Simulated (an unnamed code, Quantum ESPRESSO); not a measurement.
# The work function of Pt(111), 5 layers, level by level, part 4 of 6

Aim: the work function of each face of Pt(111), 5 layers, and how it moves with functional, pseudopotentials and boundary condition.

Quantum ESPRESSO 7.5; plane-wave DFT, PBE, GBRV ultrasoft pseudopotentials; geometry and cross-check by the unnamed code with PAW datasets.

So far. Step 8 (Self-consistent run: open boundaries by the effective …): The upper level is 5.738 eV against 5.738 eV from the periodic run.

## Step 9: Ground state: RPBE, GBRV ultrasoft

The geometry stays; functional or pseudopotentials change.

Level of this step: plane-wave DFT, RPBE, GBRV ultrasoft pseudopotentials made under PBE (Quantum ESPRESSO 7.5). input_dft overrides the functional of the files.

gbrv-rpbe.in

```
&control
  prefix = 'gbrv-rpbe'
  outdir = './out'
  pseudo_dir = './pseudo'
  calculation = 'scf'
  tprnfor = .true.
/
&system
  ibrav = 0
  nat = 5
  ntyp = 1
  ecutwfc = 40
  ecutrho = 200
  input_dft = 'rpbe'
  occupations = 'smearing'
  smearing = 'mv'
  degauss = 0.02
/
&electrons
  conv_thr = 1e-07
  mixing_beta = 0.4
  electron_maxstep = 120
  mixing_mode = 'local-TF'
/
ATOMIC_SPECIES
  Pt  195.0840  pt_pbe_v1.4.uspp.F.UPF
CELL_PARAMETERS angstrom
  2.77185858225975 0.00000000002887 0.00000000000000
  1.38592929110487 2.40049994794929 0.00000000000000
  0.00000000000000 0.00000000000000 25.05285222090000
ATOMIC_POSITIONS crystal
  Pt  0.666666666667 0.666666666667 0.314092404778
  Pt  0.000000000000 -0.000000000000 0.407658764096
  Pt  0.333333333333 0.333333333333 0.500000000000
  Pt  0.666666666667 0.666666666667 0.592341264546
  Pt  -0.000000000000 0.000000000000 0.685907670276
K_POINTS automatic
  12 12 1 0 0 0
```

Launch:

```console
OMP_NUM_THREADS=1 mpirun -n 4 pw.x -nk 4 -in gbrv-rpbe.in > gbrv-rpbe.out
```

Log:

```text
[banner, memory and clock lines left out]
Program PWSCF v.7.5 starts
[citation notice left out]

[...]
Message from routine setup:
[...]
bravais-lattice index     =            0
     lattice parameter (alat)  =       5.2381  a.u.
     unit-cell volume          =    1124.9327 (a.u.)^3
     number of atoms/cell      =            5
     number of atomic types    =            1
     number of electrons       =        80.00
     number of Kohn-Sham states=           48
     kinetic-energy cutoff     =      40.0000  Ry
     charge density cutoff     =     200.0000  Ry
     scf convergence threshold =      1.0E-07
     mixing beta               =       0.4000
     number of iterations used =            8  local-TF  mixing
     Exchange-correlation= RPBE
                           (   1   4  44   4   0   0   0)

[...]
PseudoPot. # 1 for Pt read from file:
     ./pseudo/pt_pbe_v1.4.uspp.F.UPF
     Pseudo is Ultrasoft + core correction, Zval = 16.0
     Generated by new atomic code, or converted to UPF format
     Using radial grid of  985 points,  6 beta functions with:
                l(1) =   0
                l(2) =   0
                l(3) =   1
                l(4) =   1
                l(5) =   2
                l(6) =   2
     Q(r) pseudized with  8 coefficients,  rinner =    1.300   1.300   1.300
                                                       1.300   1.300

     atomic species   valence    mass     pseudopotential
     Pt               16.00   195.08400     Pt( 1.00)

     12 Sym. Ops., with inversion, found ( 6 have fractional translation)

[...]
number of k points=    19  Marzari-Vanderbilt smearing, width (Ry)=  0.0200
[...]
Dense  grid:    53811 G-vectors     FFT dimensions: (  24,  24, 216)

     Smooth grid:    38531 G-vectors     FFT dimensions: (  24,  24, 192)

     Initial potential from superposition of free atoms

     starting charge      77.4999, renormalised to      80.0000

     negative rho (up, down):  9.323E-01 0.000E+00
     Starting wfcs are   60 randomized atomic wfcs

     Self-consistent Calculation

     iteration #  1     ecut=    40.00 Ry     beta= 0.40
     Davidson diagonalization with overlap
     ethr =  1.00E-02,  avg # of iterations =  5.7

     negative rho (up, down):  8.806E-01 0.000E+00

     total energy              =   -1053.85817728 Ry
     estimated scf accuracy    <      12.13506376 Ry

     iteration #  2     ecut=    40.00 Ry     beta= 0.40
[...]
negative rho (up, down):  8.582E-01 0.000E+00

[...]
total energy              =   -1053.59548174 Ry
     estimated scf accuracy    <       1.80077586 Ry

     iteration #  3     ecut=    40.00 Ry     beta= 0.40
[...]
negative rho (up, down):  8.600E-01 0.000E+00

[...]
total energy              =   -1053.63135527 Ry
     estimated scf accuracy    <       0.22294927 Ry

     iteration #  4     ecut=    40.00 Ry     beta= 0.40
[...]
negative rho (up, down):  8.698E-01 0.000E+00

[...]
total energy              =   -1053.66994927 Ry
     estimated scf accuracy    <       0.00547209 Ry

     iteration #  5     ecut=    40.00 Ry     beta= 0.40
[...]
negative rho (up, down):  8.851E-01 0.000E+00

[...]
total energy              =   -1053.66995963 Ry
     estimated scf accuracy    <       0.00203796 Ry

     iteration #  6     ecut=    40.00 Ry     beta= 0.40
[...]
negative rho (up, down):  8.865E-01 0.000E+00

[...]
total energy              =   -1053.66989788 Ry
     estimated scf accuracy    <       0.00092043 Ry

[...]
iteration # 14     ecut=    40.00 Ry     beta= 0.40
[...]
negative rho (up, down):  8.738E-01 0.000E+00

[...]
total energy              =   -1053.66906278 Ry
     estimated scf accuracy    <       0.00002874 Ry

     iteration # 15     ecut=    40.00 Ry     beta= 0.40
[...]
negative rho (up, down):  8.720E-01 0.000E+00

[...]
total energy              =   -1053.66903697 Ry
     estimated scf accuracy    <       0.00005881 Ry

     iteration # 16     ecut=    40.00 Ry     beta= 0.40
[...]
negative rho (up, down):  8.720E-01 0.000E+00

[...]
total energy              =   -1053.66904433 Ry
     estimated scf accuracy    <       0.00000026 Ry

     iteration # 17     ecut=    40.00 Ry     beta= 0.40
[...]
negative rho (up, down):  8.719E-01 0.000E+00

[...]
End of self-consistent calculation

          k = 0.0000 0.0000 0.0000 (  4751 PWs)   bands (ev):

   -45.7912 -45.5899 -45.5314 -45.5314 -45.4885 -45.4275 -45.4275 -45.4237
   -45.4237 -44.9974 -44.9974 -44.9974 -44.9974 -44.8636 -44.8630  -2.4572
    -1.4683  -0.4768   0.1725   0.2011   3.1721   3.2900   3.5169   3.5169
     3.6657   3.6657   3.7422   3.7762   3.7762   4.2186   4.2186   4.2288
     4.2288   4.7599   5.5516   5.5516   5.8073   5.8073   6.2845   6.2845
     6.8521   6.8521   6.9728   7.0990   7.0990   7.6144  11.9532  12.4128

          k =-0.0000 0.0962 0.0000 (  4823 PWs)   bands (ev):

   -45.7848 -45.5962 -45.5461 -45.5378 -45.4930 -45.4492 -45.4470 -45.4336
   -45.4294 -45.0216 -45.0215 -45.0034 -45.0034 -44.8610 -44.8605  -2.2111
    -1.2272  -0.2331   0.4046   0.4456   3.0733   3.1365   3.3673   3.5901
     3.6700   3.6963   3.7672   3.8054   3.9571   4.0806   4.1599   4.3769
     4.4042   4.4340   5.3744   5.4144   5.8131   5.8195   6.0280   6.2258
     6.2753   6.7668   6.8477   7.1078   7.9314   8.7581  12.1228  12.6002

[...]
the Fermi energy is     7.1278 ev

!    total energy              =   -1053.66904443 Ry
     estimated scf accuracy    <       0.00000008 Ry
     smearing contrib. (-TS)   =      -0.00152579 Ry
     internal energy E=F+TS    =   -1053.66751864 Ry

     The total energy is F=E-TS. E is the sum of the following terms:
     one-electron contribution =   -7960.04171665 Ry
     hartree contribution      =    4008.33539821 Ry
     xc contribution           =    -284.67836319 Ry
     ewald contribution        =    3182.71716298 Ry

     convergence has been achieved in  17 iterations

     negative rho (up, down):  8.719E-01 0.000E+00

     Forces acting on atoms (cartesian axes, Ry/au):

     atom    1 type  1   force =    -0.00000000    0.00000000   -0.00448444
     atom    2 type  1   force =    -0.00000000   -0.00000000    0.00071144
     atom    3 type  1   force =     0.00000000    0.00000000    0.00000000
     atom    4 type  1   force =     0.00000000    0.00000000   -0.00071144
     atom    5 type  1   force =     0.00000000   -0.00000000    0.00448444

     Total force =     0.006421     Total SCF correction =     0.001383
     SCF correction compared to forces is large: reduce conv_thr to get better values

[...]
```

Numbers from this step:

| Property | Result |
| --- | --- |
| free energy | -14335.8977 eV |
| Fermi energy | 7.128 eV |

## Step 10: Electrostatic potential

gbrv-rpbe.pot.in

```
&inputpp
  prefix = 'gbrv-rpbe'
  outdir = './out'
  filplot = 'gbrv-rpbe.pot.dat'
  plot_num = 11
/
```

Launch:

```console
OMP_NUM_THREADS=1 mpirun -n 4 pp.x -in gbrv-rpbe.pot.in > gbrv-rpbe.pot.out
```

Numbers from this step:

- work function of the upper face: 5.571 eV
- slope of the potential above: 1.81e-4 eV/Å
- upper vacuum line continued to the top atoms, over the Fermi level: 5.570 eV
- work function of the lower face: 5.570 eV
- slope of the potential below: -1.71e-4 eV/Å
- lower vacuum line continued to the bottom atoms, over the Fermi level: 5.569 eV

The upper face goes from 5.738 eV (PBE, GBRV) to 5.571 eV, a change of -0.168 eV.

## Step 11: Self-consistent run: Wu-Cohen, GBRV ultrasoft

Level of this step: plane-wave DFT, Wu-Cohen, GBRV ultrasoft pseudopotentials made under PBE (Quantum ESPRESSO 7.5). input_dft overrides the functional of the files.

gbrv-wc.in is the input of step 9 with these lines changed:

```diff
@@ -1,3 +1,3 @@
 &control
-  prefix = 'gbrv-rpbe'
+  prefix = 'gbrv-wc'
   outdir = './out'
@@ -13,3 +13,3 @@
   ecutrho = 200
-  input_dft = 'rpbe'
+  input_dft = 'wc'
   occupations = 'smearing'
```

Launch:

```console
OMP_NUM_THREADS=1 mpirun -n 4 pw.x -nk 4 -in gbrv-wc.in > gbrv-wc.out
```

Log:

```text
[banner, memory and clock lines left out]
Program PWSCF v.7.5 starts
[citation notice left out]

[...]
Message from routine setup:
[...]
bravais-lattice index     =            0
     lattice parameter (alat)  =       5.2381  a.u.
     unit-cell volume          =    1124.9327 (a.u.)^3
     number of atoms/cell      =            5
     number of atomic types    =            1
     number of electrons       =        80.00
     number of Kohn-Sham states=           48
     kinetic-energy cutoff     =      40.0000  Ry
     charge density cutoff     =     200.0000  Ry
     scf convergence threshold =      1.0E-07
     mixing beta               =       0.4000
     number of iterations used =            8  local-TF  mixing
     Exchange-correlation= WC
                           (   1   4  11   4   0   0   0)

[...]
PseudoPot. # 1 for Pt read from file:
     ./pseudo/pt_pbe_v1.4.uspp.F.UPF
     Pseudo is Ultrasoft + core correction, Zval = 16.0
     Generated by new atomic code, or converted to UPF format
     Using radial grid of  985 points,  6 beta functions with:
                l(1) =   0
                l(2) =   0
                l(3) =   1
                l(4) =   1
                l(5) =   2
                l(6) =   2
     Q(r) pseudized with  8 coefficients,  rinner =    1.300   1.300   1.300
                                                       1.300   1.300

     atomic species   valence    mass     pseudopotential
     Pt               16.00   195.08400     Pt( 1.00)

     12 Sym. Ops., with inversion, found ( 6 have fractional translation)

[...]
number of k points=    19  Marzari-Vanderbilt smearing, width (Ry)=  0.0200
[...]
Dense  grid:    53811 G-vectors     FFT dimensions: (  24,  24, 216)

     Smooth grid:    38531 G-vectors     FFT dimensions: (  24,  24, 192)

     Initial potential from superposition of free atoms

     starting charge      77.4999, renormalised to      80.0000

     negative rho (up, down):  9.323E-01 0.000E+00
     Starting wfcs are   60 randomized atomic wfcs

     Self-consistent Calculation

     iteration #  1     ecut=    40.00 Ry     beta= 0.40
     Davidson diagonalization with overlap
     ethr =  1.00E-02,  avg # of iterations =  5.5

     negative rho (up, down):  8.776E-01 0.000E+00

     total energy              =   -1052.97408354 Ry
     estimated scf accuracy    <      12.10659080 Ry

     iteration #  2     ecut=    40.00 Ry     beta= 0.40
[...]
negative rho (up, down):  8.565E-01 0.000E+00

[...]
total energy              =   -1052.61294727 Ry
     estimated scf accuracy    <       1.99311710 Ry

     iteration #  3     ecut=    40.00 Ry     beta= 0.40
[...]
negative rho (up, down):  8.613E-01 0.000E+00

[...]
total energy              =   -1052.69400924 Ry
     estimated scf accuracy    <       0.19600076 Ry

     iteration #  4     ecut=    40.00 Ry     beta= 0.40
[...]
negative rho (up, down):  8.702E-01 0.000E+00

[...]
total energy              =   -1052.72817885 Ry
     estimated scf accuracy    <       0.00641327 Ry

     iteration #  5     ecut=    40.00 Ry     beta= 0.40
[...]
negative rho (up, down):  8.850E-01 0.000E+00

[...]
total energy              =   -1052.72774098 Ry
     estimated scf accuracy    <       0.00272030 Ry

     iteration #  6     ecut=    40.00 Ry     beta= 0.40
[...]
negative rho (up, down):  8.875E-01 0.000E+00

[...]
total energy              =   -1052.72762591 Ry
     estimated scf accuracy    <       0.00159793 Ry

[...]
iteration # 12     ecut=    40.00 Ry     beta= 0.40
[...]
negative rho (up, down):  8.689E-01 0.000E+00

[...]
total energy              =   -1052.72631804 Ry
     estimated scf accuracy    <       0.00000371 Ry

     iteration # 13     ecut=    40.00 Ry     beta= 0.40
[...]
negative rho (up, down):  8.689E-01 0.000E+00

[...]
total energy              =   -1052.72631817 Ry
     estimated scf accuracy    <       0.00000076 Ry

     iteration # 14     ecut=    40.00 Ry     beta= 0.40
[...]
negative rho (up, down):  8.687E-01 0.000E+00

[...]
total energy              =   -1052.72631835 Ry
     estimated scf accuracy    <       0.00000020 Ry

     iteration # 15     ecut=    40.00 Ry     beta= 0.40
[...]
negative rho (up, down):  8.687E-01 0.000E+00

[...]
End of self-consistent calculation

          k = 0.0000 0.0000 0.0000 (  4751 PWs)   bands (ev):

   -45.9758 -45.7713 -45.7136 -45.7136 -45.6694 -45.6078 -45.6078 -45.6040
   -45.6040 -45.1847 -45.1847 -45.1846 -45.1846 -45.0521 -45.0515  -2.8087
    -1.8167  -0.8168  -0.1523  -0.1290   2.8785   2.9967   3.2341   3.2341
     3.3787   3.3787   3.4523   3.4939   3.4939   3.9351   3.9351   3.9459
     3.9459   4.4616   5.2922   5.2922   5.5501   5.5501   6.0292   6.0292
     6.6043   6.6043   6.6746   6.8509   6.8509   7.3148  12.0150  12.5062

          k =-0.0000 0.0962 0.0000 (  4823 PWs)   bands (ev):

   -45.9693 -45.7780 -45.7282 -45.7201 -45.6740 -45.6297 -45.6275 -45.6139
   -45.6097 -45.2091 -45.2090 -45.1908 -45.1907 -45.0495 -45.0490  -2.5622
    -1.5751  -0.5723   0.0811   0.1168   2.7796   2.8430   3.0843   3.3028
     3.3815   3.4146   3.4837   3.5193   3.6758   3.7966   3.8753   4.0947
     4.1223   4.1431   5.1119   5.1527   5.5562   5.5597   5.7558   5.9590
     6.0202   6.5003   6.5999   6.8597   7.6592   8.4854  12.1818  12.6902

[...]
the Fermi energy is     6.8703 ev

!    total energy              =   -1052.72631837 Ry
     estimated scf accuracy    <          4.2E-09 Ry
     smearing contrib. (-TS)   =      -0.00167052 Ry
     internal energy E=F+TS    =   -1052.72464785 Ry

     The total energy is F=E-TS. E is the sum of the following terms:
     one-electron contribution =   -7959.10497276 Ry
     hartree contribution      =    4007.19615727 Ry
     xc contribution           =    -283.53299534 Ry
     ewald contribution        =    3182.71716298 Ry

     convergence has been achieved in  15 iterations

     negative rho (up, down):  8.687E-01 0.000E+00

     Forces acting on atoms (cartesian axes, Ry/au):

     atom    1 type  1   force =     0.00000000    0.00000000    0.01411127
     atom    2 type  1   force =     0.00000000    0.00000000    0.00109512
     atom    3 type  1   force =     0.00000000    0.00000000    0.00000000
     atom    4 type  1   force =     0.00000000    0.00000000   -0.00109512
     atom    5 type  1   force =     0.00000000    0.00000000   -0.01411127

     Total force =     0.020016     Total SCF correction =     0.000455

[...]
```

Numbers from this step:

| Quantity | Value |
| --- | --- |
| free energy | -14323.0712 eV |
| Fermi energy | 6.870 eV |

## Step 12: Potential by pp.x

gbrv-wc.pot.in

```
&inputpp
  prefix = 'gbrv-wc'
  outdir = './out'
  filplot = 'gbrv-wc.pot.dat'
  plot_num = 11
/
```

Launch:

```console
OMP_NUM_THREADS=1 mpirun -n 4 pp.x -in gbrv-wc.pot.in > gbrv-wc.pot.out
```

This step gave:

* work function of the upper face: 5.864 eV
* slope of the potential above: 1.42e-4 eV/Å
* upper vacuum line continued to the top atoms, over the Fermi level: 5.864 eV
* work function of the lower face: 5.864 eV
* slope of the potential below: -1.45e-4 eV/Å
* lower vacuum line continued to the bottom atoms, over the Fermi level: 5.863 eV

The upper face goes from 5.738 eV (PBE, GBRV) to 5.864 eV, a change of +0.126 eV.

(Continued in part 5 of 6.)

[Logs are printed without paths, hosts, clocks, repeated set-up lines and the standing remarks that a program may print on its own settings, such as how far it seeks lower states.]

[Hosts, paths, dates, database ids (printed as entryN), source tags and the programs' standing remarks are cut or masked in the printed files.]

[Maps of the electrostatic potential energy from the unnamed code leave out the sawtooth potential of an applied field or a dipole correction, so their vacuum need not be flat; planar profiles and work functions include it.]
